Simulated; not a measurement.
# From HSE06 to G0W0: ZnGaAsSe (zincblende [110] superlattice) (Pmm2), part 2 of 2

Wanted: the gap of ZnGaAsSe (zincblende [110] superlattice) (Pmm2) with a many-body correction, and the time that it takes.

HSE06, then G0W0 on it, plane waves, PAW. Known limits of the many-body steps: finite bands, screening cutoff and k mesh; no spin-orbit coupling in G0W0; d shells not analysed.

So far. Step 2 (HSE06 levels on the mesh and at listed points): Over mesh and listed points the gap is 1.237 eV, from k = Γ to k = (0.500, -0.500, 0.000). The least direct gap found is 1.424 eV, at k = Γ.

The structure was built from a prototype and need not be the compound's stable phase.

In doubt: masses and optical values from hybrid runs of this build are listed as unsure (step 3), which bears on the screening that GW takes from such a start.

## (3) One-shot GW

G0W0 replaces the xc potential by a self-energy built once from the orbitals of the start. Levels are corrected in the window of bands that the input names, at points of the mesh.

This step: G0W0 on HSE06, plane waves, PAW; PAW set soft_1.

The input, input.yaml:

```yaml
crystal:
  lattice:
    - [3.9505104482, 0.0, 0.0]
    - [0.0, 5.5491390833, 0.0001737521]
    - [0.0, 0.0001228615, 4.0037667313]
  atoms:
    - { symbol: Zn, position: [0.0, -0.0165961102, 0.2499566618] }
    - { symbol: Se, position: [0.5, 0.2475216495, 0.2500336111] }
    - { symbol: Ga, position: [0.5, 0.5139893716, 0.7500325306] }
    - { symbol: As, position: [0.0, 0.7550850892, 0.7499771965] }
kpoints:
  mp_grid: { grid: [4, 4, 4] }
hamiltonian:
  xc: hse06
  pseudopotentials: { kind: paw, paw: { folder: soft_1 } }
scf:
  occupations: { method: fixed }
gw:
  n_empty_bands: 79
  ecut_chi: 54
  qp_bands: [v2, c2]
  qp_kpoints: band_edges
  screening: { model: contour_deformation }
```

The run is started by

```bash
$ dft run input.yaml --threads 4 --pin off --max-ram 17510MiB --backend cpu --events-out ev --progress --plain --runs-dir out
```

Numbers of over 12 decimals in the logs are rounded to 6 here.

What it wrote:

```text
[...]
Crystal: 4 atoms, lattice volume = 87.770 Å³
Basis set: ecut = 420 eV, 1719 PW (Γ)
Bands: 34, of which v1, the nominal top of the filled ones, is band 28 counted from 1 (27 counted from 0)
Symmetry: 2 space group operations
[...]
k-points: 30 of 64 (time reversal used)
[...]
SCF iter   1: F=—  HF=-17430.079725 eV  |F-HF|=—  |Δ(HF+E_count)|=         —  Δρ=5.89e-2  dr2=4.05e0  ethr=1.00e-1  ⟨swp⟩=7.2  Hψ=3152  notcnv=0
[...]
SCF iter   7: F=-17428.952379 eV  HF=-17428.952389 eV  |F-HF|=1.01e-5  |Δ(HF+E_count)|=   2.30e-5  Δρ=1.57e-4  dr2=1.65e-5  ethr=2.61e-7  ⟨swp⟩=4.0  Hψ=2960  notcnv=0
SCF 1 stopped early in 7 iterations: F = -17428.952379 eV  dr2 = 1.65e-5
[...]
Frozen-core exchange: fock
SCF iter   1: F=—  HF=-17432.387502 eV  |F-HF|=—  |Δ(HF+E_count)|=         —  Δρ=1.89e-2  dr2=1.54e-1  ethr=2.94e-7  ⟨swp⟩=8.7  Hψ=6413  notcnv=0
[...]
SCF iter   7: F=-17432.348810 eV  HF=-17432.348818 eV  |F-HF|=7.63e-6  |Δ(HF+E_count)|=   9.04e-5  Δρ=8.50e-5  dr2=7.72e-6  ethr=4.28e-8  ⟨swp⟩=4.0  Hψ=3364  notcnv=0
SCF 2 stopped early in 7 iterations: F = -17432.348810 eV  dr2 = 7.72e-6
hybrid outer 1: dexx = +2.344e-2 eV, tail = 1.58e-4 eV
[...]
Frozen-core exchange: fock
SCF iter   1: F=—  HF=-17432.348444 eV  |F-HF|=—  |Δ(HF+E_count)|=         —  Δρ=6.57e-5  dr2=2.92e-6  ethr=1.41e-6  ⟨swp⟩=3.5  Hψ=2418  notcnv=0
[...]
SCF iter   4: F=-17432.348449 eV  HF=-17432.348449 eV  |F-HF|=1.19e-8  |Δ(HF+E_count)|=   2.08e-8  Δρ=4.59e-6  dr2=2.92e-8  ethr=1.75e-10  ⟨swp⟩=4.0  Hψ=2594  notcnv=0
SCF 3 converged in 4 iterations: F = -17432.348449 eV  dr2 = 2.92e-8
[...]
NSCF: frozen V_eff on 30 k-points
Exchange-term sweep: 0 of 30 (spin, k) points
Exchange-term sweep: 2 of 30 (spin, k) points
Exchange-term sweep: 3 of 30 (spin, k) points
Exchange-term sweep: 5 of 30 (spin, k) points
Exchange-term sweep: 6 of 30 (spin, k) points
Exchange-term sweep: 8 of 30 (spin, k) points
Exchange-term sweep: 9 of 30 (spin, k) points
Exchange-term sweep: 11 of 30 (spin, k) points
Exchange-term sweep: 12 of 30 (spin, k) points
Exchange-term sweep: 14 of 30 (spin, k) points
Exchange-term sweep: 15 of 30 (spin, k) points
Exchange-term sweep: 17 of 30 (spin, k) points
Exchange-term sweep: 18 of 30 (spin, k) points
Exchange-term sweep: 20 of 30 (spin, k) points
Exchange-term sweep: 21 of 30 (spin, k) points
Exchange-term sweep: 23 of 30 (spin, k) points
Exchange-term sweep: 24 of 30 (spin, k) points
Exchange-term sweep: 26 of 30 (spin, k) points
Exchange-term sweep: 27 of 30 (spin, k) points
Exchange-term sweep: 29 of 30 (spin, k) points
Exchange-term sweep: 30 of 30 (spin, k) points
G₀W₀ screening: q 1/30
[... further progress lines ...]
[...]
Free energy (F): -17432.348449 eV
Frozen-core exchange: fock
[...]
Internal energy: -17432.348449 eV  (E = F + TS)
E sigma→0 (E₀):  -17432.348449 eV
Fermi energy:    7.455108 eV
[...]
--- Band table (eV; the first three rows and the last of 30) ---
  k-point 0: bands = [... 24 lower, 4.3247, 7.1352, 7.1399, 7.4551, 8.8792, 10.0106]
  k-point 1: bands = [... 24 lower, 4.7166, 4.7462, 5.9194, 6.8799, 10.5222, 11.0967]
  k-point 2: bands = [... 24 lower, 3.5485, 4.1254, 5.4687, 6.2974, 11.2036, 12.1603]
  k-point 29: bands = [... 24 lower, 3.1847, 3.2809, 3.9385, 4.4445, 12.3985, 12.5762]
  guard bands above this table: 4 of the run's 34 bands. The solve was not asked for them (output.publish_guard_bands: true or output.eigenvalues: true publishes all)
--- G₀W₀: contour deformation, 7 samples at zero and on the imaginary axis and 1 off it, 64 q-points, 79 empty bands' worth ---
  eigenvalues of the whole cell's RPA ε∞ on this k-mesh (on a slab, of 1 + 4πα/V) = 8.1577, 9.2282, 9.7453; static W/v taken at q = 0 is 0.108351
  gw.qp_kpoints: band_edges: 10 of 30 stored k-points solved, in 1 pass; an edge of the gap read off the rows below is read off those points alone
    valence top: of the k-points left out ik 3 came nearest to being solved in a further pass, in band 28 (counted from 1, as in the quasiparticle table): it holds the edge there only if its correction is more favourable than any solved in that band by at least 0.541 eV; those differ by 0.049 eV
    conduction bottom: of the k-points left out ik 3 came nearest to being solved in a further pass, in band 29 (counted from 1, as in the quasiparticle table): it holds the edge there only if its correction is more favourable than any solved in that band by at least 0.755 eV; those differ by 0.388 eV
    ik  band        ε_KS         Σx   Σc(E_QP)       V_xc       Z   E_QP_lin       E_QP  E_QP is
     0    27      7.1399   -18.8497     1.6922   -17.3211  0.7958     7.3032     7.3036  root
     0    28      7.4551   -18.5636     1.8493   -16.8200  0.7938     7.5607     7.5609  root
     0    29      8.8792    -9.8230    -3.2358   -13.4908  0.8075     9.3138     9.3112  root
     0    30     10.0106    -7.3655    -3.4823   -10.9786  0.8090    10.1417    10.1414  root
     9    27      6.2830   -17.2483     1.8251   -15.5512  0.7899     6.4108     6.4111  root
     9    28      6.3618   -16.9770     1.8510   -15.2238  0.7899     6.4595     6.4597  root
     9    29      9.6921    -9.8898    -3.3310   -13.6791  0.8054    10.1535    10.1504  root
     9    30     10.2397    -8.3991    -3.5608   -12.3227  0.8087    10.6045    10.6025  root
    10    27      6.1049   -17.7148     1.9114   -15.8845  0.7876     6.1858     6.1860  root
    10    28      7.3244   -18.1921     1.8811   -16.4085  0.7923     7.4219     7.4220  root
    10    29      9.7937    -8.5563    -3.4413   -12.3082  0.8022    10.1058    10.1043  root
    10    30     11.6447    -8.5760    -3.6904   -12.6041  0.8017    11.9843    11.9824  root
    13    27      6.5641   -18.3035     1.8716   -16.5513  0.7918     6.6833     6.6835  root
    13    28      7.0328   -17.7531     1.9193   -15.9099  0.7900     7.1089     7.1090  root
    13    29      9.6761    -8.8974    -3.4007   -12.6705  0.8030    10.0507    10.0486  root
    13    30     11.4076    -7.7477    -3.6724   -11.6595  0.8044    11.6479    11.6470  root
    15    27      5.1158   -17.8188     2.3560   -15.5452  0.7775     5.1980     5.1982  root
    15    28      5.4069   -16.2411     2.0066   -14.3045  0.7811     5.4767     5.4768  root
    15    29     10.8806    -8.3725    -3.4905   -12.1258  0.8037    11.1446    11.1435  root
    15    30     10.9433    -7.4098    -3.5799   -11.1764  0.8061    11.1306    11.1301  root
    18    27      6.0464   -17.7172     2.0297   -15.7899  0.7863     6.1487     6.1489  root
    18    28      6.1592   -17.7439     1.9758   -15.8639  0.7879     6.2549     6.2550  root
    18    29     11.1842    -9.4239    -3.6160   -13.4822  0.7960    11.6299    11.6264  root
    18    30     11.7243    -7.9301    -3.7770   -12.0088  0.7998    12.0275    12.0260  root
    20    27      4.7449   -18.2261     2.3171   -16.0401  0.7794     4.8757     4.8760  root
    20    28      7.0656   -17.4832     1.9362   -15.6161  0.7894     7.1347     7.1348  root
    20    29     10.3274    -8.6904    -3.6754   -12.7502  0.7951    10.7144    10.7118  root
    20    30     12.6231    -7.8390    -3.8145   -11.9079  0.7986    12.8786    12.8775  root
    22    27      4.9825   -17.1529     2.3891   -14.8345  0.7742     5.0531     5.0533  root
    22    28      5.1754   -15.9086     2.1141   -13.8513  0.7765     5.2321     5.2322  root
    22    29      9.5353    -6.9066    -3.3513   -10.3282  0.8121     9.6056     9.6056  root
    22    30      9.9267    -9.0011    -3.2806   -12.5568  0.8057    10.2028    10.2017  root
    23    27      5.6367   -17.5231     2.0458   -15.5328  0.7826     5.6922     5.6923  root
    23    28      7.1183   -17.5985     1.9378   -15.7350  0.7899     7.1925     7.1926  root
    23    29      9.6331    -9.4207    -3.3732   -13.2073  0.8007    10.0492    10.0465  root
    23    30     12.0121    -9.0797    -3.7459   -13.2519  0.7998    12.4415    12.4383  root
    27    27      6.6435   -18.1138     1.9066   -16.3047  0.7913     6.7409     6.7411  root
    27    28      7.1732   -17.7248     1.9415   -15.8632  0.7903     7.2530     7.2531  root
    27    29      8.6918    -9.2651    -3.2117   -12.8661  0.8069     9.0833     9.0812  root
    27    30     11.0113    -8.8325    -3.6436   -12.8918  0.8063    11.4296    11.4269  root
```

Run time: 2.5 min. Hardware: 4 threads of Arm Neoverse V1, shared host; peak memory 2.9 GiB.

This step gave:

| Quantity | Value |
| --- | --- |
| bands summed | 107 |
| RPA ε∞ on this mesh (eigenvalues) | 8.158, 9.228, 9.745 |
| plane waves in the screening matrix | 91 |
| q-points in the mesh | 64 |
| G0W0 gap over the corrected points | 1.520 eV |
| k of the valence top | 0, 0, 0 |
| k of the conduction bottom | -0.5, -0.5, 0 |
| starting gap on the mesh | 1.237 eV |
| Z at the valence top | 0.7938 |
| Z at the conduction bottom | 0.8069 |
| least direct G0W0 gap over the corrected points | 1.750 eV |

Over 10 of 30 irreducible mesh points the G0W0 gap is 1.520 eV, from k = Γ to k = (-0.500, -0.500, 0.000). The HSE06 gap of this run on the mesh is 1.237 eV. The two states that bound the G0W0 gap lie that far apart at the start, so the correction of the gap is 1.520 − 1.237 = +0.283 eV.

Labels follow the order of the start: v1 is the top filled band, c1 the lowest empty one; levels that stay degenerate share a row, the window can cut a multiplet, doubted levels are not marked in this list, bands outside the window were not corrected, and the list may be a part of the corrected levels. Levels before and after the correction, in eV, zero at the valence-band top of each column:

|  | conduction bottom | valence top |
| --- | --- | --- |
| HSE06 | 1.24 | 0.00 |
| G0W0 | 1.52 | 0.00 |

|  | level | occupation | energy (eV) |
| --- | --- | --- | --- |
| HSE06 | Γ v2 | 2 | -0.315 |
| HSE06 | Γ v1 | 2 | 0.000 |
| HSE06 | Γ c1 | 0 | 1.424 |
| HSE06 | Γ c2 | 0 | 2.555 |
| HSE06 | (-0.5 -0.5 0) v2 | 2 | -0.812 |
| HSE06 | (-0.5 -0.5 0) v1 | 2 | -0.282 |
| HSE06 | (-0.5 -0.5 0) c1 | 0 | 1.237 |
| HSE06 | (-0.5 -0.5 0) c2 | 0 | 3.556 |
| G0W0 | Γ v2 | 2 | -0.257 |
| G0W0 | Γ v1 | 2 | 0.000 |
| G0W0 | Γ c1 | 0 | 1.750 |
| G0W0 | Γ c2 | 0 | 2.580 |
| G0W0 | (-0.5 -0.5 0) v2 | 2 | -0.820 |
| G0W0 | (-0.5 -0.5 0) v1 | 2 | -0.308 |
| G0W0 | (-0.5 -0.5 0) c1 | 0 | 1.520 |
| G0W0 | (-0.5 -0.5 0) c2 | 0 | 3.866 |

The parts of the quasiparticle energy for the two states that bound the G0W0 gap, in eV on the run's own scale (QP = start + Σx + Σc − Vxc, with Σc at the quasiparticle energy):

| edge | k | band | start | Σx | Σc | Vxc | Z | QP |
| --- | --- | --- | --- | --- | --- | --- | --- | --- |
| valence top | Γ | 28 | 7.455 | −18.564 | 1.849 | −16.820 | 0.794 | 7.561 |
| conduction bottom | (-0.500, -0.500, 0.000) | 29 | 8.692 | −9.265 | −3.212 | −12.866 | 0.807 | 9.081 |

For a hybrid start, Vxc holds its share of exact exchange.

## (4) Side by side

Each gap is the least one over the points named; times are wall times on shared hosts, not benchmarks. A G0W0 time includes the run's own self-consistent start. Runs with listed points see these and the mesh alone, so an edge that moves elsewhere is missed. Symmetry makes (0.500, -0.500, 0.000) and (-0.500, -0.500, 0.000) one point.

| level | mesh | files, cutoff | bands summed, screening | points | gap (eV) | valence top | conduction bottom | least direct gap (eV) | time |
| --- | --- | --- | --- | --- | --- | --- | --- | --- | --- |
| HSE06 | 4×4×4 | soft_1 PAW, 420 eV | - | mesh and listed points | 1.237 | Γ | (0.500, -0.500, 0.000) | 1.424 | 73 s |
| G0W0@HSE06 | 4×4×4 | soft_1 PAW, 420 eV | 107, 54 eV | 10 of 30 irreducible mesh points | 1.520 | Γ | (-0.500, -0.500, 0.000) | 1.750 | 2.5 min |

## (5) Outcome

```
HSE06 gap over mesh and listed points                : 1.237 eV, from k = Γ to k = (0.500, -0.500, 0.000)
G0W0@HSE06 gap over 10 of 30 irreducible mesh points : 1.520 eV, from k = Γ to k = (-0.500, -0.500, 0.000)
GW settings                                          : 4×4×4 mesh, 79 empty bands, screening to 54 eV, PAW set soft_1 files
known limits                                         : finite bands, screening cutoff and k mesh; no spin-orbit coupling in G0W0; d shells not analysed
```

What this shows: Over 10 of 30 irreducible mesh points the G0W0 gap is 1.520 eV, from k = Γ to k = (-0.500, -0.500, 0.000). The HSE06 gap of this run on the mesh is 1.237 eV. The two states that bound the G0W0 gap lie that far apart at the start, so the correction of the gap is 1.520 − 1.237 = +0.283 eV. The valence state moves by 7.561 − 7.455 = +0.106 eV and the conduction state by 9.081 − 8.692 = +0.389 eV, on the run's own scale; how far single levels stand from their limit in bands is not shown. Both edges that HSE06 shows over mesh and listed points lie at k points where levels were corrected. Levels at other points were not corrected, so a lower G0W0 gap elsewhere in the zone is not ruled out. No second run with other bands and screening cutoff is shown, so the distance to the basis limit is not known. On another start, G0W0@LDA runs of this series (4×4×4 mesh, soft_1 PAW; not shown as steps) give 1.037 eV with 71 bands and 36 eV and 0.985 eV with 198 bands and 90 eV. The program doubts an edge level of G0W0@LDA with 71 bands (4×4×4, soft_1 PAW). G0W0 on other starts in this series, not shown as steps and not all at these settings: 1.037 eV on LDA (4×4×4, soft_1 PAW, 71 bands, 36 eV). The program doubts an edge level of G0W0@LDA with 71 bands (4×4×4, soft_1 PAW). Two runs of this series at another level, not shown as steps, test spin-orbit coupling. LDA+SOC against LDA: 0.240 − 0.283 = −0.043 eV, with the same mesh, set of files (read in its fully relativistic form for the spin-orbit run) and cutoff, and both edges at the same k points. The spin-orbit run sees mesh and listed points alone, so its gap is an upper bound: the coupling can move an edge off these points, the more so as this crystal has no centre of inversion, and the change over the zone, its sign included where it is small, is not known. What spin-orbit coupling does to the G0W0 levels was not computed, so no sum with the G0W0 gap is formed. The G0W0 runs are scalar-relativistic. One-shot GW is known to converge slowly in bands for compounds with shallow d shells. The cell holds Ga and Zn; the filling of the d shell and its place against the gap were not analysed here. No pair of G0W0 runs that differ in the mesh alone is shown (4×4×4 is a supercell whose nearest images lie 16 Å apart), so the error from the mesh is not known here. G0W0 is shown with one set of atomic data (soft_1 PAW), so the error from the files is not known here.

[Paths, hosts, dates, memory and timing lines, banners, echoed tables and standing remarks are left out of the program output.]

[Logs are printed without paths, hosts, clocks, repeated set-up lines and the standing remarks that a program may print on its own settings, such as how far it seeks lower states.]

[Runs of the session that timed out or met a known fault of the program may be left out.]

[Cells called generated may have been cut or substituted from an entry of the Crystallography Open Database or the Materials Project.]

[Hosts, paths, dates, database ids (printed as entryN), source tags and the programs' standing remarks are cut or masked in the printed files.]

[Where an RPA ε∞ is given, it is that of the G0W0 mesh and is not shown converged in it. Names of k-points follow the symmetry that the program found, which can be lower than the space group named. Band edges on a path are those of the sampled points; other points can move an edge, and change direct to indirect where valleys lie close.]

[Hybrid gaps are those of their k-mesh and are not shown converged in it.]
